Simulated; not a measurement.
**GaN (F-43m): Ge_Ga, q = 0**

Wanted: the geometry of Ge_Ga at charge 0 in GaN (F-43m), and the states that it brings. We take a cell of 54 host atoms with 1 Ga taken out and 1 Ge put in.

Calculated with an electronic-structure code; plane-wave PAW DFT, r2SCAN; relaxation of all atoms of a supercell; PAW set soft_1.

## 1. Starting point

The cell holds 54 atoms: 26 Ga, 27 N and 1 Ge. Cell: a = 9.542 Å, b = 9.542 Å, c = 9.542 Å, α = 60.0°, β = 60.0°, γ = 60.0°. It derives from GaN (space group F-43m). Nearest the centre at fractional (0.333, 0.667, 0.667): Ge35 at 0.00 Å, N30 at 1.95 Å, N18 at 1.95 Å, N34 at 1.95 Å, N36 at 1.95 Å, Ga33 at 3.18 Å, Ga17 at 3.18 Å, Ga29 at 3.18 Å.

Structure file:

```xyz
54
Lattice="0.0000 6.7473 6.7473 6.7473 0.0000 6.7473 6.7473 6.7473 0.0000" Properties=species:S:1:pos:R:3 pbc="T T T"
Ga    0.0000    0.0000    0.0000
N     1.1245    1.1245    1.1245
Ga    2.2491    2.2491    0.0000
N     3.3736    3.3736    1.1245
Ga    4.4982    4.4982    0.0000
N     5.6227    5.6227    1.1245
Ga    2.2491    0.0000    2.2491
N     3.3736    1.1245    3.3736
Ga    4.4982    2.2491    2.2491
N     5.6227    3.3736    3.3736
Ga    6.7473    4.4982    2.2491
N     7.8718    5.6227    3.3736
Ga    4.4982    0.0000    4.4982
N     5.6227    1.1245    5.6227
Ga    6.7473    2.2491    4.4982
N     7.8718    3.3736    5.6227
Ga    8.9964    4.4982    4.4982
N    10.1209    5.6227    5.6227
Ga    0.0000    2.2491    2.2491
N     1.1245    3.3736    3.3736
Ga    2.2491    4.4982    2.2491
N     3.3736    5.6227    3.3736
Ga    4.4982    6.7473    2.2491
N     5.6227    7.8718    3.3736
Ga    2.2491    2.2491    4.4982
N     3.3736    3.3736    5.6227
Ga    4.4982    4.4982    4.4982
N     5.6227    5.6227    5.6227
Ga    6.7473    6.7473    4.4982
N     7.8718    7.8718    5.6227
Ga    4.4982    2.2491    6.7473
N     5.6227    3.3736    7.8718
Ga    6.7473    4.4982    6.7473
N     7.8718    5.6227    7.8718
Ge    8.9964    6.7473    6.7473
N    10.1209    7.8718    7.8718
Ga    0.0000    4.4982    4.4982
N     1.1245    5.6227    5.6227
Ga    2.2491    6.7473    4.4982
N     3.3736    7.8718    5.6227
Ga    4.4982    8.9964    4.4982
N     5.6227   10.1209    5.6227
Ga    2.2491    4.4982    6.7473
N     3.3736    5.6227    7.8718
Ga    4.4982    6.7473    6.7473
N     5.6227    7.8718    7.8718
Ga    6.7473    8.9964    6.7473
N     7.8718   10.1209    7.8718
Ga    4.4982    4.4982    8.9964
N     5.6227    5.6227   10.1209
Ga    6.7473    6.7473    8.9964
N     7.8718    7.8718   10.1209
Ga    8.9964    8.9964    8.9964
N    10.1209   10.1209   10.1209
```

Screening for the image-charge correction: ε∞ = 6.00, ε0 = 10.56, computed on the host (DFPT, PBEsol, on the r2SCAN cell), and a cell off the functional's own equilibrium shifts the ionic part.

The cell's shortest repeat is 9.5 Å.

The total moment is held at 1 μB.

## 2. Geometry, r2SCAN

Random displacements of about 0.05 Å break the site symmetry at the start, so that the relaxation can reach a distorted minimum if there is one. Forces are taken on a 2×2×2 shifted mesh. The electron count is odd, so at least one spin is unpaired; this run locks the moment at 1 μB.

q0_M1.relax/input.yaml

```yaml
crystal:
  lattice:
    - [0.0, 2.24909694, 2.24909694]
    - [2.24909694, 0.0, 2.24909694]
    - [2.24909694, 2.24909694, 0.0]
  atoms:
    - { symbol: Ga, position: [0.0, 0.0, 0.0] }
    - { symbol: "N", position: [0.25, 0.25, 0.25] }
  supercell: [3, 3, 3]
  defects: [{ substitution: { at: 34, symbol: Ge } }]
basis:
  ecutwfc: 500
  xc_grid: 2
hamiltonian:
  xc: r2scan
  pseudopotentials: { kind: paw, paw: { folder: soft_1 } }
kpoints:
  mp_grid: { grid: [2, 2, 2], shift: [0.5, 0.5, 0.5] }
magnetization:
  spin_polarized: true
  initial_magnetization: 1
  spin_locking: { lock_magnetization: hard }
scf:
  occupations: { method: fixed }
  max_iter: 60
output:
  forces: true
  charged_corrections:
    epsilon: 6.0
    static_epsilon: 10.56
    defect_position: [0.333333, 0.666667, 0.666667]
relax:
  f_tol: 0.02
  max_steps: 60
  random_displacement: { amplitude: 0.05, seed: 7185 }
checkpoint:
  write: "../q0_M1.relax.run"
  compress: false
  write_wavefunctions: false
  write_every: 100000
```

The run is started by

```
$ dft run input.yaml --threads 8 --pin off --max-ram 18841MiB --backend cpu --events-out ev --progress --plain --runs-dir out
```

Numbers of over 12 decimals in the logs are rounded to 6 here.

Output:

```text
[... repeated set-up lines and file paths are left out, and long positions are rounded to six places ...]
Warning: This run holds its total moment fixed (magnetization.spin_locking.lock_magnetization: hard) and mixes its density by anderson or broyden (scf.mixing.algorithm, typed or taken by auto). [...]
Engine: dft, aarch64-unknown-linux-gnu
Pseudopotentials: kind: paw
Pseudopotential: Ga, paw, valence charge 13, recommended cutoff 500 eV (meta_gga), soft_1/Ga.paw
Pseudopotential: N, paw, valence charge 5, recommended cutoff 500 eV (meta_gga), soft_1/N.paw
Pseudopotential: Ge, paw, valence charge 14, recommended cutoff 500 eV (meta_gga), soft_1/Ge.paw
Functional definition: r2SCAN
  parameter k0 = 0.174
  parameter k1 = 0.065
  parameter a1 = 4.9479
  exchange = r2scan_x(k0 = k0, k1 = k1, a1 = a1)
  correlation = r2scan_c
Crystal: 54 atoms, lattice volume = 614.353 Å³
Basis set: ecut = 500 eV, 15593 PW (Γ), exchange–correlation on 144×144×144 points (8 copies of the dense FFT grid, shifted against one another)
Bands: 298, of which v1, the nominal top of the filled ones, is band 244 counted from 1 (243 counted from 0)
Symmetry: 1 space group operations
k-points: 4 of 8 (time reversal used)
Non-local potential: Ga, projectors of the file, l = 0: 2, l = 1: 2, l = 2: 3, l = 3: 1
Non-local potential: N, projectors of the file, l = 0: 2, l = 1: 2, l = 2: 1
Non-local potential: Ge, projectors of the file, l = 0: 2, l = 1: 2, l = 2: 3, l = 3: 1
PAW form: soft (Blöchl's): semilocal exchange-correlation on the pseudo side does not see the compensation charge
PAW frozen core: Ga, regenerated for the run's functional (the file was generated under x = pbe(κ = 0.804, μ = 0.219515), c = pbe(β = 0.066725))
PAW frozen core: N, regenerated for the run's functional (the file was generated under x = pbe(κ = 0.804, μ = 0.219515), c = pbe(β = 0.066725))
PAW frozen core: Ge, regenerated for the run's functional (the file was generated under x = pbe(κ = 0.804, μ = 0.219515), c = pbe(β = 0.066725))
PAW one-centre angular grid: Ga, 590 points (default); XC on 160 Gauss nodes
PAW one-centre angular grid: N, 302 points (default); XC on 160 Gauss nodes
PAW one-centre angular grid: Ge, 590 points (default); XC on 160 Gauss nodes
Initial density: superposition of atomic densities (chi_scale 0.1, normalization cell, long waves kept (reshape's long-wave potential 0.07 eV rms))
Starting moments: Σ|m| = 1 μB on 54 of 54 sites
Initial wavefunctions: pseudopotential atomic-orbital guess
Functional: x = r2scan, c = r2scan; τ floored in thin density (d = 2e-4 eV/Å³)
SCF iter   1: F=—  HF=-113284.311734 eV  |F-HF|=—  |Δ(HF+E_count)|=         —  Δρ=5.91e-2 (↑5.68e-2 ↓5.91e-2)  dr2=6.96e1  dr2_τ=1.94e0  dr2_m=2.65e-2  M=1.000 μB ∫|m|=1.038 μB  β_m=1.20  ethr=3.10e-3  ⟨swp⟩=4.5  Hψ=8190  notcnv=0  defer=390
preconditioner: auto → Resta (q_TF=auto, 2.625 Å⁻¹)  ε∞=4.4  [insulator: Δε(μ)=0.589 eV  Ē_g=18.059 eV  n_scr=168 (ndim 8)  ℏωp=33.1 eV  f_vac=0.000  ε∞_Penn≈4.4]
spin=Collinear: Resta preconditioning applied to the charge; magnetization (m = ρ↑ − ρ↓) channel mixes plain (no charge-response kernel on spin).
SCF iter   2: F=—  HF=-113272.692616 eV  |F-HF|=—  |Δ(HF+E_count)|=    1.16e1  Δρ=3.68e-2 (↑3.68e-2 ↓3.63e-2)  dr2=2.45e1  dr2_τ=9.95e-2  dr2_m=2.04e-3  M=1.000 μB ∫|m|=1.075 μB  β_m=1.20  ethr=3.10e-3  ⟨swp⟩=2.0  Hψ=4041  notcnv=0  defer=400  κ⁻¹=1.0e0(r=1)
SCF iter   3: F=—  HF=-113270.572157 eV  |F-HF|=—  |Δ(HF+E_count)|=    2.12e0  Δρ=1.70e-2 (↑1.65e-2 ↓1.70e-2)  dr2=3.78e0  dr2_τ=2.25e-2  dr2_m=2.32e-3  M=1.000 μB ∫|m|=1.105 μB  β_m=1.20  ethr=3.10e-3  ⟨swp⟩=2.1  Hψ=3909  notcnv=0  defer=417  κ⁻¹=7.3e-2(r=2)
SCF iter   4: F=—  HF=-113270.531363 eV  |F-HF|=—  |Δ(HF+E_count)|=   4.08e-2  Δρ=9.58e-3 (↑9.58e-3 ↓9.34e-3)  dr2=1.22e0  dr2_τ=1.16e-2  dr2_m=3.25e-4  M=1.000 μB ∫|m|=1.105 μB  β_m=1.20  ethr=7.77e-4  ⟨swp⟩=2.0  Hψ=2639  notcnv=0  defer=416  κ⁻¹=9.7e-3(r=3)
SCF iter   5: F=—  HF=-113270.464185 eV  |F-HF|=—  |Δ(HF+E_count)|=   6.72e-2  Δρ=2.39e-3 (↑2.39e-3 ↓1.97e-3)  dr2=6.41e-2  dr2_τ=4.35e-4  dr2_m=1.02e-3  M=1.000 μB ∫|m|=1.095 μB  β_m=1.20  ethr=2.51e-4  ⟨swp⟩=2.5  Hψ=3260  notcnv=0  defer=419  κ⁻¹=3.0e-4(r=4)
SCF iter   6: F=—  HF=-113270.492002 eV  |F-HF|=—  |Δ(HF+E_count)|=   2.78e-2  Δρ=1.79e-3 (↑1.54e-3 ↓1.79e-3)  dr2=2.88e-2  dr2_τ=1.92e-4  dr2_m=1.61e-4  M=1.000 μB ∫|m|=1.101 μB  β_m=1.20  ethr=1.32e-5  ⟨swp⟩=2.6  Hψ=3967  notcnv=0  defer=420  κ⁻¹=2.6e-4(r=5)
SCF iter   7: F=—  HF=-113270.513164 eV  |F-HF|=—  |Δ(HF+E_count)|=   2.12e-2  Δρ=7.60e-4 (↑7.60e-4 ↓6.92e-4)  dr2=6.19e-3  dr2_τ=3.96e-5  dr2_m=1.49e-4  M=1.000 μB ∫|m|=1.101 μB  β_m=1.20  ethr=5.90e-6  ⟨swp⟩=2.1  Hψ=3961  notcnv=0  defer=420  κ⁻¹=5.2e-5(r=6)
SCF iter   8: F=—  HF=-113270.514898 eV  |F-HF|=—  |Δ(HF+E_count)|=   1.73e-3  Δρ=2.42e-4 (↑2.14e-4 ↓2.42e-4)  dr2=8.55e-4  dr2_τ=9.23e-6  dr2_m=1.28e-5  M=1.000 μB ∫|m|=1.100 μB  β_m=1.20  ethr=1.27e-6  ⟨swp⟩=2.0  Hψ=4348  notcnv=0  defer=420  κ⁻¹=2.5e-5(r=7)
SCF iter   9: F=—  HF=-113270.514825 eV  |F-HF|=—  |Δ(HF+E_count)|=   7.32e-5  Δρ=9.90e-5 (↑8.66e-5 ↓9.90e-5)  dr2=8.84e-5  dr2_τ=1.13e-6  dr2_m=3.35e-6  M=1.000 μB ∫|m|=1.100 μB  β_m=1.20  ethr=1.76e-7  ⟨swp⟩=2.0  Hψ=3943  notcnv=0  defer=420  κ⁻¹=2.4e-6(r=8)
SCF iter  10: F=—  HF=-113270.515024 eV  |F-HF|=—  |Δ(HF+E_count)|=   1.99e-4  Δρ=6.17e-5 (↑6.17e-5 ↓5.47e-5)  dr2=3.48e-5  dr2_τ=4.00e-7  dr2_m=3.26e-7  M=1.000 μB ∫|m|=1.099 μB  β_m=1.20  ethr=1.82e-8  ⟨swp⟩=2.0  Hψ=3896  notcnv=0  defer=420  κ⁻¹=1.4e-6(r=8)
SCF iter  11: F=—  HF=-113270.515140 eV  |F-HF|=—  |Δ(HF+E_count)|=   1.17e-4  Δρ=2.86e-5 (↑2.65e-5 ↓2.86e-5)  dr2=6.02e-6  dr2_τ=7.61e-8  dr2_m=9.25e-8  M=1.000 μB ∫|m|=1.099 μB  β_m=1.20  ethr=2.05e-9  ⟨swp⟩=2.0  Hψ=8037  notcnv=0  κ⁻¹=1.5e-6(r=8)
SCF iter  12: F=-113270.515164 eV  HF=-113270.515158 eV  |F-HF|=6.19e-6  |Δ(HF+E_count)|=   1.78e-5  Δρ=1.83e-5 (↑1.83e-5 ↓1.74e-5)  dr2=3.05e-6  dr2_τ=2.68e-8  dr2_m=1.09e-8  M=1.000 μB ∫|m|=1.100 μB  ethr=1.24e-9  ⟨swp⟩=3.0  Hψ=6187  notcnv=0
SCF 1 converged in 12 iterations: F = -113270.515164 eV  dr2 = 3.05e-6
  greatest PAW one-centre occupation: 0.998 electrons in one spin orbital (limit 2), on the Ge atom at site 34 (counted from 0), in its partial waves of l = 2
relax step   1: F+E_penalty+E_count = -113270.51516438 eV  Δ(F+E_penalty+E_count) = +0.000e0 eV  max|allowed force component| = 2.155e0 eV/Å  Δτ_max = 0.0000 Å  (12 SCF iters, dr2 threshold 1.00e-5 eV, accepted)
[... the SCF cycles and remarks between the steps are left out from here to the last step ...]
relax step   2: F+E_penalty+E_count = -113271.64664980 eV  Δ(F+E_penalty+E_count) = -1.131e0 eV  max|allowed force component| = 1.255e0 eV/Å  Δτ_max = 0.0456 Å  (8 SCF iters, dr2 threshold 1.00e-4 eV, accepted)
relax step   3: F+E_penalty+E_count = -113271.98491539 eV  Δ(F+E_penalty+E_count) = -3.383e-1 eV  max|allowed force component| = 7.618e-1 eV/Å  Δτ_max = 0.1146 Å  (8 SCF iters, dr2 threshold 9.85e-5 eV, accepted)
relax step   4: F+E_penalty+E_count = -113272.11300575 eV  Δ(F+E_penalty+E_count) = -1.281e-1 eV  max|allowed force component| = 8.841e-2 eV/Å  Δτ_max = 0.0644 Å  (6 SCF iters, dr2 threshold 1.00e-4 eV, accepted)
relax step   5: F+E_penalty+E_count = -113272.11567670 eV  Δ(F+E_penalty+E_count) = -2.671e-3 eV  max|allowed force component| = 8.169e-3 eV/Å  Δτ_max = 0.0087 Å  (7 SCF iters, dr2 threshold 4.89e-7 eV, accepted)
iter 1 solved again at ethr=1.81e-11 eV; its pass at ethr=3.10e-3 eV (dr2=8.84e-8 eV) is discarded
SCF iter   1: F=—  HF=-113272.115677 eV  |F-HF|=—  |Δ(HF+E_count)|=         —  Δρ=2.19e-6 (↑2.19e-6 ↓2.10e-6)  dr2=8.81e-8  dr2_τ=7.03e-10  dr2_m=1.86e-9  M=1.000 μB ∫|m|=1.088 μB  β_m=1.20  ethr=1.81e-11  ⟨swp⟩=1.0  Hψ=5280  notcnv=0  defer=394
SCF iter   2: F=-113272.115677 eV  HF=-113272.115677 eV  |F-HF|=9.65e-9  |Δ(HF+E_count)|=   1.07e-8  Δρ=1.49e-6 (↑1.44e-6 ↓1.49e-6)  dr2=4.71e-8  dr2_τ=2.30e-10  dr2_m=5.88e-11  M=1.000 μB ∫|m|=1.088 μB  ethr=1.81e-11  ⟨swp⟩=2.0  Hψ=5063  notcnv=0
SCF 6 converged in 2 iterations: F = -113272.115677 eV  dr2 = 4.71e-8
relax step   6: F+E_penalty+E_count = -113272.11567672 eV  Δ(F+E_penalty+E_count) = -1.468e-8 eV  max|allowed force component| = 8.169e-3 eV/Å  Δτ_max = 0.0000 Å  (2 SCF iters, accepted)
NSCF: frozen V_eff on 4 k-points
the band table was solved once a step of the walk had ended and its energy, with any forces and stress, was formed, with the checks that follow a solve (9221 applications of the Hamiltonian). They found nothing against the state; [...]
iter 1 solved again at ethr=9.69e-12 eV; its pass at ethr=3.10e-3 eV (dr2=4.72e-8 eV) is discarded
SCF iter   1: F=—  HF=-113272.115677 eV  |F-HF|=—  |Δ(HF+E_count)|=         —  Δρ=1.49e-6 (↑1.44e-6 ↓1.49e-6)  dr2=4.71e-8  dr2_τ=2.30e-10  dr2_m=5.95e-11  M=1.000 μB ∫|m|=1.088 μB  β_m=1.20  ethr=9.69e-12  ⟨swp⟩=1.0  Hψ=6624  notcnv=0
SCF iter   2: F=-113272.115677 eV  HF=-113272.115677 eV  |F-HF|=7.90e-9  |Δ(HF+E_count)|=   7.16e-9  Δρ=1.09e-6 (↑1.09e-6 ↓1.08e-6)  dr2=2.80e-8  dr2_τ=1.23e-10  dr2_m=3.10e-12  M=1.000 μB ∫|m|=1.088 μB  ethr=9.67e-12  ⟨swp⟩=2.0  Hψ=4364  notcnv=0
SCF 7 converged in 2 iterations: F = -113272.115677 eV  dr2 = 2.80e-8
NSCF: frozen V_eff on 4 k-points
the band table was solved once a step of the walk had ended and its energy, with any forces and stress, was formed, with the checks that follow a solve (7178 applications of the Hamiltonian). They found nothing against the state; [...]
SCF converged after 2 iterations
Stability not checked: this state was not tested for a lower state beside it, because the mixer in use, unlike msr1, does not test its closes by its own steps (another_mixer; see scf.mixing.algorithm and scf.lower_state_search)
Magnetization: 1.0000 μB (244.0000 up, 243.0000 down)
Absolute magnetization: 1.0422 μB (∫|ρ↑−ρ↓|, with the PAW one-centre terms)
Spin contamination: 0.0003 ħ² per cell (⟨S²⟩ above its minimum at these occupations)
Per-site moments (μB) at R_I (Å): [(0.00151357, 0.802226), (0.015645, 0.801450), (0.00156196, 0.802149), [... 51 left out ...]
Free energy (F): -113272.115677 eV
Harris-Foulkes:  -113272.115677 eV  (|F-HF|=7.90e-9)
Internal energy: -113272.115677 eV  (E = F + TS)
E sigma→0 (E₀):  -113272.115677 eV
Fermi energy:    12.725261 (↑ 13.192361, ↓ 9.421840) eV
--- Per-component energies (eV) ---
  E_band       = -493.504650
  E_kinetic    = 6478.081233
  E_local      = -38805.161733  (includes V_loc(G=0)·N_el)
  E_nonlocal   = -1122.081794
  E_hartree    = 24311.216155
  E_xc         = -3138.637423
  E_vxc        = -3795.114309  (∫ρ·V_xc dr)
  E_paw        = -57833.105694  (= ΣΔE_a)
  E_vpaw       = -12078.952850  (= ΣTr[D̂ρ^β])
  E_aug_tail   = 0.000441  (compensation charges beyond the density's cutoff)
  E_vtau       = 207.292582  (kinetic-family band-sum trace: ∫τ·v_τ [+ j·A + Jᵃ·Aᵃ] dr)
  E_ewald      = -43143.563151
  E_core_change = -18.863709  (= ΣΔE_core)
  E_smearing   = -0.000000  (= −TS)
  E_closure    = 0.000000  (closes the sum)
  Σ components = -113272.115677   (vs F -113272.115677, Δ=0.00e0)
--- Forces (eV/Å), atoms counted from 1 ---
  atom   1  Ga    -0.00075720    -0.00068730     0.00000763
  atom   2  N      0.00019860    -0.00045009    -0.00053133
  [... 14 atoms left out ...]
  atom  17  Ga    -0.00073727     0.00254616     0.00199793
  atom  18  N      0.00720463    -0.00660304    -0.00623639
  [... 6 atoms left out ...]
  atom  25  Ga     0.00073123    -0.00153077     0.00088204
  [... 3 atoms left out ...]
  atom  29  Ga     0.00200923     0.00002629     0.00128775
  atom  30  N     -0.00602485     0.00816872    -0.00591199
  [... 2 atoms left out ...]
  atom  33  Ga     0.00200704     0.00210884    -0.00025717
  atom  34  N     -0.00519010    -0.00557702     0.00714578
  atom  35  Ge     0.00146382     0.00114599     0.00160522
  atom  36  N      0.00208302     0.00312517     0.00302595
  [... 10 atoms left out ...]
  atom  47  Ga     0.00007317    -0.00034943     0.00099448
  [... 7 atoms left out ...]
  max |Σ_I F_I| component: 3.50e-3 eV/Å
--- Band table (eV; the first three rows and the last of 8) ---
  k-point 0 ↑: bands = ["-15.3311", "-15.3311", "-15.3309", "-15.2172", [... 290 left out ...] "18.8546", "18.9217", "19.7185", "19.9680"]
  k-point 1 ↑: bands = ["-15.3311", "-15.3311", "-15.3309", "-15.2172", [... 290 left out ...] "18.4408", "19.0553", "19.1753", "19.6081"]
  [... further k-points left out ...]
--- Relaxed structure (6 steps of the walk, 6 accepted, 0 SCFs on fresh bases) ---
  F+E_penalty+E_count = -113272.11567672 eV   max|allowed force component| = 8.169e-3 eV/Å
  atoms:
    - { symbol: Ga, position: [-0.000400, 0.000772, 0.000431] }
    - { symbol: N, position: [0.083151, 0.083831, 0.083485] }
    [... 14 atoms left out ...]
    - { symbol: Ga, position: [-0.000321, 0.666009, 0.665657] }
    - { symbol: N, position: [0.090178, 0.748114, 0.747772] }
    [... 6 atoms left out ...]
    - { symbol: Ga, position: [0.332192, 0.333546, 0.002435] }
    [... 3 atoms left out ...]
    - { symbol: Ga, position: [0.332148, 0.333540, 0.665649] }
    - { symbol: N, position: [0.414260, 0.424024, 0.747766] }
    [... 2 atoms left out ...]
    - { symbol: Ga, position: [0.332149, 0.666003, 0.333186] }
    - { symbol: N, position: [0.414276, 0.748110, 0.423666] }
    - { symbol: Ge, position: [0.333291, 0.667136, 0.666787] }
    - { symbol: N, position: [0.414392, 0.748239, 0.747894] }
    [... 10 atoms left out ...]
    - { symbol: Ga, position: [0.668923, 0.333566, 0.665692] }
    [... 7 atoms left out ...]
```

The job ended after 7.5 min (8 threads of Arm Neoverse V2, shared host; peak memory 8.7 GiB).

The steps of the relaxation:

| step | energy less that of the first step (eV) | largest force component (eV/Å) |
| --- | --- | --- |
| 1 | 0.0000 | 2.1549 |
| 2 | -1.1315 | 1.2553 |
| 3 | -1.4698 | 0.7618 |
| 4 | -1.5978 | 0.0884 |
| 5 | -1.6005 | 0.0082 |
| 6 | -1.6005 | 0.0082 |

The atoms that moved most (Å, from the sites as typed, ahead of the random displacement, the mean shift of all atoms taken out):

| atom | dx | dy | dz | length |
| --- | --- | --- | --- | --- |
| N30 | 0.031 | -0.031 | 0.031 | 0.054 |
| N18 | -0.031 | 0.031 | 0.031 | 0.054 |
| N34 | 0.031 | 0.031 | -0.031 | 0.054 |
| N36 | -0.030 | -0.030 | -0.030 | 0.051 |
| Ga29 | -0.009 | -0.015 | -0.009 | 0.020 |
| Ga33 | -0.009 | -0.009 | -0.015 | 0.020 |
| Ga17 | -0.015 | -0.009 | -0.009 | 0.020 |
| Ga31 | 0.009 | 0.009 | -0.014 | 0.019 |

The largest force component ends at 0.0082 eV/Å, within the tolerance of 0.02 eV/Å. The energy fell by 1.60 eV, counted from the randomly displaced start.

Neighbours of Ge35 at the end:

| atom | distance (Å) |
| --- | --- |
| N30 | 1.894 |
| N18 | 1.894 |
| N34 | 1.894 |
| N36 | 1.896 |
| Ga47 | 3.193 |
| Ga21 | 3.193 |
| Ga13 | 3.193 |
| Ga51 | 3.193 |
| Ga5 | 3.193 |
| Ga25 | 3.193 |
| Ga23 | 3.193 |
| Ga31 | 3.193 |
| Ga53 | 3.193 |
| Ga29 | 3.194 |
| Ga33 | 3.194 |
| Ga17 | 3.194 |

## 3. Summary of results

```json
{
 "charge": "0",
 "total moment": "1.00 μB, locked in the input",
 "energy gained in the first finished relaxation of this state as set up": "1.60 eV, from the randomly displaced start",
 "largest displacement from the ideal sites": "0.05 Å",
 "neighbours of Ge35": "N 1.89, N 1.89, N 1.89, N 1.90, Ga 3.19, Ga 3.19, Ga 3.19, Ga 3.19, Ga 3.19, Ga 3.19, Ga 3.19, Ga 3.19, Ga 3.19, Ga 3.19 Å",
 "move of Ge35 off its site": "0.00 Å"
}
```

What this shows: At charge 0 the cell relaxes by 1.60 eV from its start (a figure that depends in part on that start) in its first finished relaxation; after the last one (r2SCAN) atoms stand up to 0.05 Å from the ideal sites. The energy fell by 1.601 eV from the randomly displaced start; against the sites as typed, N30 ends farthest off, by 0.05 Å, once the mean shift is taken out. The character of the states at the filling edge was not obtained, because no run with that analysis finished for this charge. What this leaves open: r2SCAN makes the gap too small and tends to spread out bound carriers.

[Logs are printed without paths, hosts, clocks, repeated set-up lines and the standing remarks that a program may print on its own settings, such as how far it seeks lower states.]

[Hosts, paths, dates, database ids (printed as entryN), source tags and the programs' standing remarks are cut or masked in the printed files.]

[A defect's name tells the site on which it was built; relaxed atoms can leave that site.]

[For some hosts the program warned that the k-mesh of the response run may be too coarse for force constants and the static dielectric constant; such warnings are not shown here.]
